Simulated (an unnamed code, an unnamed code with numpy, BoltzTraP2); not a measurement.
**Carriers in LiCuBr2 (invented, CuAu-ordered zincblende type)**

Aim: where do the bands of LiCuBr2 (invented, CuAu-ordered zincblende type) have their extrema, how heavy are electrons and holes, and what Seebeck coefficient follows?

Main program and level: unnamed code; DFT PBEsol, scalar-relativistic, plane waves, PAW.

Report form: the programs' logs are mostly left out.

## Step 1: Set-up

It takes space group P-4m2 (No. 115, tetragonal). Conventional cell: a = 4.170 Å, b = 4.170 Å, c = 5.897 Å, α = 90.00°, β = 90.00°, γ = 90.00°. Nearest to Li lie 4 Br at 2.55 Å. Nearest to Cu lie 4 Br at 2.55 Å. Nearest to Br lie 2 Cu at 2.55 Å and 2 Li at 2.55 Å. Farther neighbours and most contacts between anions are not listed.

Structure file:

```cif
data_structure
_symmetry_space_group_name_H-M 'P-4m2'
_symmetry_Int_Tables_number 115
_cell_length_a 4.1697
_cell_length_b 4.1697
_cell_length_c 5.8968
_cell_angle_alpha 90.000
_cell_angle_beta 90.000
_cell_angle_gamma 90.000
_cell_volume 102.52
loop_
_atom_site_label
_atom_site_type_symbol
_atom_site_symmetry_multiplicity
_atom_site_Wyckoff_symbol
_atom_site_fract_x
_atom_site_fract_y
_atom_site_fract_z
_atom_site_occupancy
Li1 Li 1 a 0.00000 0.00000 0.00000 1
Cu1 Cu 1 c 0.50000 0.50000 0.50000 1
Br1 Br 2 g 0.00000 0.50000 0.25000 1
```

## Step 2: A first look on a coarse mesh

A coarse mesh with broad smearing shows cheaply whether there is a gap and how far the cell is from rest. The later settings follow from it.

Input file input.yaml:

```yaml
crystal:
  lattice:
    - [4.16968, 0.0, 0.0]
    - [0.0, 4.16968, 0.0]
    - [0.0, 0.0, 5.89682]
  atoms:
    - { symbol: Li, position: [0.0, 0.0, 0.0] }
    - { symbol: Cu, position: [0.5, 0.5, 0.5] }
    - { symbol: Br, position: [0.0, 0.5, 0.25] }
    - { symbol: Br, position: [0.5, 0.0, 0.75] }
kpoints:
  mp_grid: { grid: [4, 4, 4] }
hamiltonian:
  xc: pbesol
scf:
  occupations: { method: gaussian, width: 0.1 }
output:
  forces: true
  stress: true
  eigenvalues: true
```

On the command line:

```sh
> dft run input.yaml --threads 2 --pin off --max-ram 5120MiB --backend cpu --events-out ev --progress --plain --runs-dir out
```

Run time: 3.9 s. Hardware: 2 threads of Arm Neoverse N1, shared host; peak memory 0.32 GiB; 6.9 s of CPU time.

A gap read on the k-mesh alone can miss the band edges.

This step gave:

- free energy: -12268.0263 eV
- pressure: -3.321 GPa
- energy per atom: -3067.0066 eV
- volume per atom: 25.63 Å³
- VBM k: 0, 0, 0
- CBM k: 0, 0, 0
- gap on the ground-state mesh: 1.367 eV
- direct gap on the ground-state mesh: 1.367 eV

Force by atom:

```tsv
atom	x (eV/Å)	y (eV/Å)	z (eV/Å)	size
Li1	0.000	0.000	0.000	0.000
Cu2	0.000	0.000	0.000	0.000
Br3	0.000	0.000	0.505	0.505
Br4	0.000	0.000	-0.505	0.505
```

The cell starts stretched (-3.3 GPa), and the mesh shows a gap of 1.37 eV.

## Step 3: Relaxation

Gaps and masses hang on the geometry, which is therefore relaxed at this level first.

input.yaml, the sections that differ from step 2:

```yaml
kpoints:
  mp_grid: { grid: [8, 8, 6] }
scf:
  occupations: { method: gaussian, width: 0.02 }
relax:
  adjacent_minimum: "off"
  f_tol: 0.005
  max_steps: 80
  cell: { stress_tol: 0.05 }
# crystal, hamiltonian, output: as in step 2
```

It took 73 s on 2 threads; peak memory 0.43 GiB.

Step by step:

```tsv
step	energy less that of the first step (eV)	largest force component (eV/Å)	pressure (GPa)	volume (Å³)
1	0.0000	0.5110	-3.35	102.52
2	-0.1487	0.1280	-1.31	95.43
3	-0.1637	0.0562	0.46	90.88
4	-0.1652	0.0069	-0.03	91.95
5	-0.1653	0.0009	-0.01	91.90
6*	-0.1629	0.0008	0.00	91.90
```

Relaxation steps marked * repeat the geometry before them on a plane-wave basis chosen anew for their cell, so energy and pressure can jump there.

Forces are held to the 8 operations that the run works with; a distortion that breaks them can't arise in this run.

```tsv
conventional cell, symmetrised	before	after	change
a (Å)	4.170	4.032	-3.3 %
b (Å)	4.170	4.032	-3.3 %
c (Å)	5.897	5.653	-4.1 %
volume (Å³/atom)	25.63	22.98	-10.4 %
```

The atoms that moved most (Å, as changes of fractional coordinates times the final cell):

```tsv
atom	dx	dy	dz	length
Br3	0.000	0.000	0.063	0.063
Br4	0.000	0.000	-0.063	0.063
```

The relaxed structure:

```xyz
4
Lattice="4.0321 0.0000 0.0000 0.0000 4.0321 0.0000 0.0000 0.0000 5.6528" Properties=species:S:1:pos:R:3 pbc="T T T"
Li    0.0000    0.0000    0.0000
Cu    2.0160    2.0160    2.8264
Br    0.0000    2.0160    1.4759
Br    2.0160    0.0000    4.1769
```

This step gave:

- free energy: -12268.1957 eV
- pressure: -0.002068 GPa
- energy per atom: -3067.0489 eV
- volume per atom: 22.98 Å³
- gap on the ground-state mesh: 1.655 eV
- direct gap on the ground-state mesh: 1.655 eV

The relaxation ends with a largest force component of 8.4e-4 eV/Å and a pressure of 0.00 GPa.

## Step 4: Relaxation

This relaxation starts from the cell in which the run before ended, with a plane-wave basis chosen for that cell.

input.yaml, the sections that differ from step 3:

```yaml
crystal:
  lattice:
    - [4.0320866553, 0.0, 0.0]
    - [0.0, 4.0320866553, 0.0]
    - [0.0, 0.0, 5.6528217924]
  atoms:
    - { symbol: Li, position: [0.0, 0.0, 0.0] }
    - { symbol: Cu, position: [0.5, 0.5, 0.5] }
    - { symbol: Br, position: [0.0, 0.5, 0.2610941392] }
    - { symbol: Br, position: [0.5, 0.0, 0.7389058608] }
# kpoints, hamiltonian, scf, output, relax: as in step 3
```

Wall time 26 s (2 threads); peak memory 0.4 GiB.

Little changed from the start: no atom moved by 0.005 Å and no cell edge by 0.1 %.

Numbers from this step:

| Item | Value |
| --- | --- |
| pressure | -0.002073 GPa |

## Step 5: Tighter thresholds

The runs that follow take small differences, which need a base closer to rest than an ordinary relaxation gives.

input.yaml, as its differences from that of step 4:

```diff
@@ -15,3 +15,3 @@
 scf:
-  occupations: { method: gaussian, width: 0.02 }
+  occupations: { method: fixed }
 output:
@@ -22,4 +22,4 @@
   adjacent_minimum: "off"
-  f_tol: 0.005
-  max_steps: 80
-  cell: { stress_tol: 0.05 }
+  f_tol: 0.001
+  max_steps: 60
+  cell: { stress_tol: 0.01 }
```

Elapsed: 46 s, on 2 threads; peak memory 0.4 GiB; 91 s of CPU time.

Step by step:

```tsv
step	energy less that of the first step (eV)	largest force component (eV/Å)	pressure (GPa)	volume (Å³)
1	0.0000	0.0008	0.00	91.90
2	0.0000	0.0003	0.00	91.90
3	0.0000	0.0004	0.00	91.89
4*	0.0000	0.0004	0.00	91.89
```

Relaxation steps marked * repeat the geometry before them on a plane-wave basis chosen anew for their cell, so energy and pressure can jump there.

The run keeps the 8 symmetry operations that it works with, so distortions that break them were not tested.

```tsv
conventional cell, symmetrised	before	after	change
a (Å)	4.032	4.035	+0.1 %
b (Å)	4.032	4.035	+0.1 %
c (Å)	5.653	5.645	-0.1 %
volume (Å³/atom)	22.98	22.97	-0.0 %
```

Final coordinates:

```xyz
4
Lattice="4.0346 0.0000 0.0000 0.0000 4.0346 0.0000 0.0000 0.0000 5.6450" Properties=species:S:1:pos:R:3 pbc="T T T"
Li    0.0000    0.0000    0.0000
Cu    2.0173    2.0173    2.8225
Br    0.0000    2.0173    1.4739
Br    2.0173    0.0000    4.1711
```

Numbers from this step:

| Property | Result |
| --- | --- |
| pressure | 0.002295 GPa |
| volume per atom | 22.97 Å³ |
| gap on the ground-state mesh | 1.656 eV |
| direct gap on the ground-state mesh | 1.656 eV |

The cell shrank by 0.0 % in volume.

## Step 6: Band mesh and path

A mesh of 14×14×10 points at fixed density shows where the extrema lie and feeds the interpolation.

Input file input.yaml:

```yaml
crystal:
  lattice:
    - [4.0345694309, 0.0, 0.0]
    - [0.0, 4.0345694309, 0.0]
    - [0.0, 0.0, 5.6450320083]
  atoms:
    - { symbol: Li, position: [0.0, 0.0, 0.0] }
    - { symbol: Cu, position: [0.5, 0.5, 0.5] }
    - { symbol: Br, position: [0.0, 0.5, 0.2611053119] }
    - { symbol: Br, position: [0.5, 0.0, 0.7388946881] }
kpoints:
  mp_grid: { grid: [8, 8, 6] }
  band_path:
    path:
      - [[0.0, 0.0, 0.0], [0.0, 0.5, 0.0], [0.5, 0.5, 0.0], [0.0, 0.0, 0.0], [0.0, 0.0, 0.5], [0.0, 0.5, 0.5], [0.5, 0.5, 0.5], [0.0, 0.0, 0.5]]
      - [[0.0, 0.5, 0.0], [0.0, 0.5, 0.5]]
      - [[0.5, 0.5, 0.0], [0.5, 0.5, 0.5]]
    npoints: 8
hamiltonian:
  xc: pbesol
scf:
  occupations: { method: gaussian, width: 0.01 }
  n_extra_bands: 10
output:
  eigenvalues: true
  boltztrap: { nscf_kmesh: [14, 14, 10] }
checkpoint:
  read: start.run
  write: ck
  compress: false
  write_wavefunctions: false
  write_every: 100000
```

Elapsed: 53 s, on 2 threads; peak memory 0.5 GiB; 1.8 min of CPU time.

This step gave:

- free energy: -12268.1958 eV
- energy per atom: -3067.0490 eV

The electronic bands at the labelled points (eV, zero at the Fermi level of the run; v1 is the highest filled band, c1 the lowest empty one):

```tsv
point	v4	v3	v2	v1	c1	c2	c3	c4
Γ	-1.91	-0.95	-0.83	-0.83	0.83	2.43	4.29	5.67
halfway	-1.87	-1.36	-1.21	-0.94	2.10	3.42	4.96	5.95
X	-1.68	-1.66	-1.45	-1.13	3.37	4.73	5.08	5.10
halfway	-1.85	-1.66	-1.63	-1.44	3.36	3.44	3.99	5.77
M	-1.95	-1.95	-1.66	-1.62	2.50	2.50	3.37	5.38
halfway	-1.79	-1.52	-1.35	-1.34	2.82	4.20	4.29	6.25
Γ	-1.91	-0.95	-0.83	-0.83	0.83	2.43	4.29	5.67
halfway	-1.92	-1.11	-0.91	-0.91	1.63	2.69	4.25	5.57
Z	-1.94	-1.18	-0.99	-0.99	2.61	2.98	3.96	5.68
halfway	-1.86	-1.34	-1.10	-1.02	2.58	3.77	5.18	5.86
R	-1.71	-1.59	-1.09	-1.07	2.09	4.00	5.87	5.97
halfway	-1.90	-1.67	-1.55	-1.37	3.62	4.71	4.77	5.14
A	-1.99	-1.94	-1.77	-1.58	4.32	4.32	5.02	6.40
halfway	-1.82	-1.63	-1.29	-1.19	3.63	4.52	5.01	5.34
Z	-1.94	-1.18	-0.99	-0.99	2.61	2.98	3.96	5.68
jump to X	-1.68	-1.66	-1.45	-1.13	3.37	4.73	5.08	5.10
halfway	-1.69	-1.63	-1.29	-1.10	2.66	4.33	5.38	5.42
R	-1.71	-1.59	-1.09	-1.07	2.09	4.00	5.87	5.97
jump to M	-1.95	-1.95	-1.66	-1.62	2.50	2.50	3.37	5.38
halfway	-1.97	-1.95	-1.70	-1.62	3.18	3.18	4.01	5.86
A	-1.99	-1.94	-1.77	-1.58	4.32	4.32	5.02	6.40
```

The path shows a direct gap of 1.66 eV (valence top at Γ, conduction bottom at Γ).

## Step 7: Curvature at the band edges

The curvature is taken from levels at small steps around each extremum, in 13 directions and at two step lengths.

input.yaml, the sections that differ from step 6:

```yaml
kpoints:
  mp_grid: { grid: [8, 8, 6] }
output:
  eigenvalues: true
  eigenstates:
    kpoints:
      - [0.0, 0.0, 0.0]
      - [0.005136973, 0.0, 0.0]
      - [0.0, 0.005136973, 0.0]
      - [0.0, 0.0, 0.007187478]
      - [0.003632389, 0.003632389, 0.0]
      - [0.003632389, -0.003632389, 0.0]
      - [0.003632389, 0.0, 0.005082314]
      - [0.003632389, 0.0, -0.005082314]
      [... 98 more points cut here ...]
# crystal, hamiltonian, scf, checkpoint: as in step 6
```

The job ended after 29 s (2 threads; peak memory 0.4 GiB; 58 s of CPU time).

Numbers from this step:

```yaml
gap: 1.656 eV
least_direct_gap_at_the_extrema: 1.656 eV
```

Principal masses from central differences at 0.008 and 0.03 1/Å; none where several bands meet, where no mass tensor could be fitted or where the gap at the point is too small for a parabola. Band extrema:

```tsv
band	point	k1	k2	k3	valleys in the zone	degeneracy	E - E_VBM (eV)	direct gap there (eV)	m1 (m_e)	m2 (m_e)	m3 (m_e)	DOS mass of one valley (m_e)	conductivity mass (m_e)	non-parabolicity (1/eV)
conduction	Γ	0	0	0	1	1	1.656	1.656	0.27	0.27	0.285	0.275	0.275	-
valence	Γ	0	0	0	1	2	0	1.656	-	-	-	-	-	-
```

Cartesian directions of the cell. Directional masses, by row:

```tsv
band	point	branch from the edge	offset from the edge (eV)	m along 100 (m_e)	m along 010 (m_e)	m along 001 (m_e)	m along 110 (m_e)	m along 101 (m_e)	m along 011 (m_e)	m along 111 (m_e)
conduction	Γ	1	0	0.271	0.271	0.286	0.271	0.277	0.277	0.274
valence	Γ	1	0	4.99	4.99	2.88	1.23	3.65	3.65	1.54
valence	Γ	2	0	0.492	0.492	2.88	0.71	0.857	0.857	0.954
valence	Γ	3	0.1184	1.42	1.42	0.966	1.44	1.14	1.14	1.22
```

Band alignment, in eV, zero at the valence-band maximum:

```tsv
	energy (eV)
conduction Γ	1.66
valence Γ	0.00
valence Γ	0.00
valence Γ	-0.12
```

The refined gap is 1.656 eV, within a few meV of the value on the ground-state mesh.

## Step 8: Boltzmann transport at constant relaxation time

The bands are interpolated by star functions and summed on a fine mesh. With rigid bands and one relaxation time τ, the Seebeck coefficient is free of τ and the conductivities scale with it.

This step: DFT PBEsol, scalar-relativistic, plane waves, PAW (unnamed code with numpy post-processing).

Numbers from this step:

```yaml
hole_density_of_states_mass_at_300_k: 3.95 m_e, all valleys
electron_density_of_states_mass_at_300_k: 0.28 m_e, all valleys; rough where light
gap_used: 1.656 eV
```

Rigid bands, constant relaxation time; rows that the mesh does not resolve are left out; y agrees with x. Transport, by row, the first 40 of 46 rows:

```tsv
T (K)	doping (cm^-3, + holes)	mu - E_VBM (eV)	S x (uV/K)	S z (uV/K)	sigma/tau x (1/(Ω m s))	sigma/tau z (1/(Ω m s))	kappa_e/tau x (W/(m K s))	kappa_e/tau z (W/(m K s))	S² sigma/tau x (W/(m K² s))	S² sigma/tau z (W/(m K² s))	R_H, B along z (cm³/C)	Lorenz number (1e-8 V²/K²)	conductivity mass (m_e)	minority/majority carriers	mean S with tau ~ 1/DOS (uV/K)
300	-1.00e21	2.583	-11.3	-10.6	5.45e19	5.24e19	3.97e14	3.82e14	6.91e9	5.86e9	-0.00595	2.43	0.524	8.00e-45	-0.6
300	-3.00e20	2.144	-21.9	-22.1	2.16e19	2.10e19	1.57e14	1.51e14	1.03e10	1.03e10	-0.0206	2.42	0.395	6.40e-37	-7.7
300	-1.00e20	1.91	-41.3	-42	8.47e18	8.09e18	5.98e13	5.72e13	1.44e10	1.43e10	-0.0621	2.35	0.338	1.60e-32	-21.6
300	-3.00e19	1.772	-84.9	-85.3	2.79e18	2.64e18	1.84e13	1.75e13	2.01e10	1.92e10	-0.208	2.2	0.309	1.10e-29	-53.3
300	-3.00e18	1.657	-239.5	-240	2.96e17	2.79e17	1.69e12	1.60e12	1.70e10	1.61e10	-2.08	1.9	0.291	9.40e-27	-194.7
300	-1.00e18	1.624	-330	-330.3	9.91e16	9.35e16	5.53e11	5.26e11	1.08e10	1.02e10	-6.24	1.87	0.29	1.00e-25	-282.2
300	-1.00e17	1.563	-526.5	-526.6	9.92e15	9.37e15	5.48e10	5.22e10	2.75e9	2.60e9	-62.5	1.85	0.289	1.10e-23	-477.1
300	1.00e17	0.1961	874.4	858.2	1.59e15	5.88e14	9.65e9	2.76e9	1.22e9	4.33e8	47.7	1.95	2.24	1.10e-23	794.8
300	1.00e18	0.1366	676.1	659.9	1.59e16	5.88e15	9.65e10	2.76e10	7.28e9	2.56e9	4.77	1.95	2.24	1.10e-25	596.4
300	3.00e18	0.1081	581.6	565.3	4.78e16	1.76e16	2.90e11	8.28e10	1.62e10	5.63e9	1.59	1.95	2.24	1.20e-26	501.9
300	1.00e19	0.0767	478.3	462	1.59e17	5.86e16	9.65e11	2.75e11	3.64e10	1.25e10	0.476	1.95	2.25	1.10e-27	398.6
300	3.00e19	0.0475	385	368.6	4.74e17	1.74e17	2.89e12	8.21e11	7.03e10	2.37e10	0.158	1.96	2.26	1.20e-28	305.3
300	1.00e20	0.0138	285.9	268.9	1.55e18	5.66e17	9.63e12	2.68e12	1.27e11	4.09e10	0.0468	1.99	2.3	9.60e-30	206.4
300	3.00e20	-0.0213	203.5	183.8	4.45e18	1.59e18	2.85e13	7.56e12	1.84e11	5.36e10	0.0153	2.05	2.42	8.30e-31	124.5
300	1.00e21	-0.0712	132.1	100.8	1.32e19	4.35e18	8.92e13	2.11e13	2.31e11	4.41e10	0.00446	2.16	2.75	3.60e-32	56.3
600	-1.00e21	2.578	-22.8	-21.9	5.42e19	5.21e19	7.87e14	7.53e14	2.82e10	2.51e10	-0.00596	2.42	0.527	1.70e-22	-1.5
600	-3.00e20	2.138	-43.3	-43.6	2.14e19	2.07e19	3.02e14	2.92e14	4.02e10	3.94e10	-0.0206	2.35	0.399	2.90e-18	-16.6
600	-1.00e20	1.901	-80.5	-81.3	8.29e18	7.94e18	1.09e14	1.05e14	5.38e10	5.25e10	-0.0624	2.2	0.345	8.40e-16	-45.7
600	-3.00e19	1.752	-148.9	-149.7	2.69e18	2.56e18	3.25e13	3.10e13	5.98e10	5.74e10	-0.208	2.01	0.319	4.90e-14	-104.9
600	-1.00e19	1.667	-229.9	-230.7	9.25e17	8.78e17	1.06e13	1.01e13	4.89e10	4.67e10	-0.626	1.91	0.31	7.80e-13	-181.5
600	-3.00e18	1.593	-328.3	-329	2.81e17	2.66e17	3.12e12	2.98e12	3.03e10	2.88e10	-2.09	1.86	0.306	1.10e-11	-277.7
600	-1.00e18	1.534	-421.4	-422.1	9.39e16	8.90e16	1.04e12	9.88e11	1.67e10	1.59e10	-6.26	1.84	0.305	1.00e-10	-370.1
600	-1.00e17	1.413	-619.1	-619.8	9.40e15	8.91e15	1.03e11	9.86e10	3.60e9	3.42e9	-62.6	1.84	0.305	1.00e-8	-567.4
600	1.00e17	0.463	997.9	955.2	1.24e15	3.57e14	1.40e10	2.96e9	1.23e9	3.26e8	42.9	1.82	2.98	1.00e-8	905.1
600	1.00e18	0.3439	799.5	756.8	1.24e16	3.57e15	1.40e11	2.96e10	7.91e9	2.04e9	4.29	1.82	2.98	1.00e-10	706.7
600	3.00e18	0.287	704.9	662.2	3.71e16	1.07e16	4.19e11	8.86e10	1.84e10	4.69e9	1.43	1.82	2.99	1.20e-11	612.1
600	1.00e19	0.2247	601.3	558.6	1.24e17	3.56e16	1.40e12	2.95e11	4.47e10	1.11e10	0.429	1.82	2.99	1.00e-12	508.5
600	3.00e19	0.1675	507	464.2	3.70e17	1.06e17	4.18e12	8.84e11	9.52e10	2.29e10	0.143	1.82	2.99	1.20e-13	414.4
600	1.00e20	0.1041	404.7	361.5	1.23e18	3.49e17	1.38e13	2.93e12	2.01e11	4.57e10	0.0425	1.82	3.02	1.00e-14	312.4
600	3.00e20	0.0441	313.8	269.8	3.62e18	1.01e18	4.08e13	8.66e12	3.56e11	7.33e10	0.0139	1.83	3.08	1.10e-15	222.7
600	1.00e21	-0.0286	221.3	175.3	1.15e19	2.95e18	1.29e14	2.77e13	5.61e11	9.06e10	0.00396	1.84	3.27	7.80e-17	135
900	-3.00e20	2.127	-64.5	-64.7	2.11e19	2.04e19	4.30e14	4.14e14	8.76e10	8.54e10	-0.0207	2.26	0.406	7.10e-12	-27
900	-1.00e20	1.883	-115	-115.9	8.06e18	7.73e18	1.51e14	1.45e14	1.07e11	1.04e11	-0.0626	2.08	0.355	5.00e-10	-70.3
900	-3.00e19	1.718	-195.4	-196.4	2.59e18	2.47e18	4.49e13	4.30e13	9.88e10	9.52e10	-0.209	1.93	0.332	1.40e-8	-144.8
900	-1.00e19	1.61	-282	-283	8.83e17	8.40e17	1.48e13	1.42e13	7.02e10	6.73e10	-0.627	1.87	0.324	1.70e-7	-228.8
900	-3.00e18	1.508	-382.7	-383.7	2.67e17	2.54e17	4.41e12	4.22e12	3.91e10	3.74e10	-2.09	1.84	0.322	2.10e-6	-328.4
900	-1.00e18	1.421	-476.5	-477.5	8.92e16	8.49e16	1.47e12	1.41e12	2.03e10	1.94e10	-6.28	1.83	0.321	1.90e-5	-421.9
900	-1.00e17	1.241	-673.8	-675.2	8.95e15	8.52e15	1.56e11	1.43e11	4.07e9	3.88e9	-62.6	1.92	0.321	0.0019	-619.6
900	1.00e17	0.7568	1020	877.5	1.07e15	2.64e14	9.39e10	7.28e10	1.11e9	2.04e8	26.2	12.1	3.53	0.0019	-395.3
900	1.00e18	0.5784	858.7	817.3	1.05e16	2.48e15	1.51e11	3.76e10	7.74e9	1.65e9	3.58	1.6	3.6	2.00e-5	740.5
```

Mean of the diagonal. Seebeck coefficient against p-type doping:

```tsv
p-type doping (cm^-3)	300 K (μV/K)	600 K (μV/K)	900 K (μV/K)
1.0e17	869	984	973
1.0e18	671	785	845
3.0e18	576	691	751
1.0e19	473	587	647
3.0e19	380	493	553
1.0e20	280	390	450
3.0e20	197	299	356
1.0e21	122	206	257
```

The density of states has structure finer than the step of the table below, so its rows give means over 0.1 eV, whole bins alone (the curve runs from -1.5 to 3.14 eV). Peaks (eV: height): -1.18: 35.7, -0.98: 16.1, -0.76: 11.9.

Table of density of states by energy, zero at the valence-band maximum; means over each step:

```tsv
energy (eV)	density of states (states/eV/cell)
-1.4	0
-1.3	0.253
-1.2	16.4
-1.1	9.68
-1.0	11.7
-0.9	7.30
-0.8	8.75
-0.7	8.28
-0.6	7.03
-0.5	6.85
-0.4	7.33
-0.3	7.61
-0.2	5.89
-0.1	2.65
0.0	0.354
0.1	0
0.2	0
0.3	0
0.4	0
0.5	0
0.6	0
0.7	0
0.8	0
0.9	0
1.0	0
1.1	0
1.2	0
1.3	0
1.4	0
1.5	0
1.6	2.5e-4
1.7	0.0183
1.8	0.0398
1.9	0.0572
2.0	0.0723
2.1	0.0910
2.2	0.113
2.3	0.129
2.4	0.154
2.5	0.179
2.6	0.203
2.7	0.237
2.8	0.273
2.9	0.334
3.0	0.489
```

Settings: bands on 14×14×10 points, 1381 star functions (5 a point), sums on 81×81×60; no shift of the gap.

The thermal density-of-states mass of electrons, 0.28 mₑ, agrees with 0.28 mₑ from the curvature and the valley count.

[end of part 1 of 2]

[Launcher and loader lines and one remark on files are left out of these logs.]

[Logs are printed without paths, hosts, clocks, repeated set-up lines and the standing remarks that a program may print on its own settings, such as how far it seeks lower states.]

[Hosts, paths, dates, database ids (printed as entryN), source tags and the programs' standing remarks are cut or masked in the printed files.]
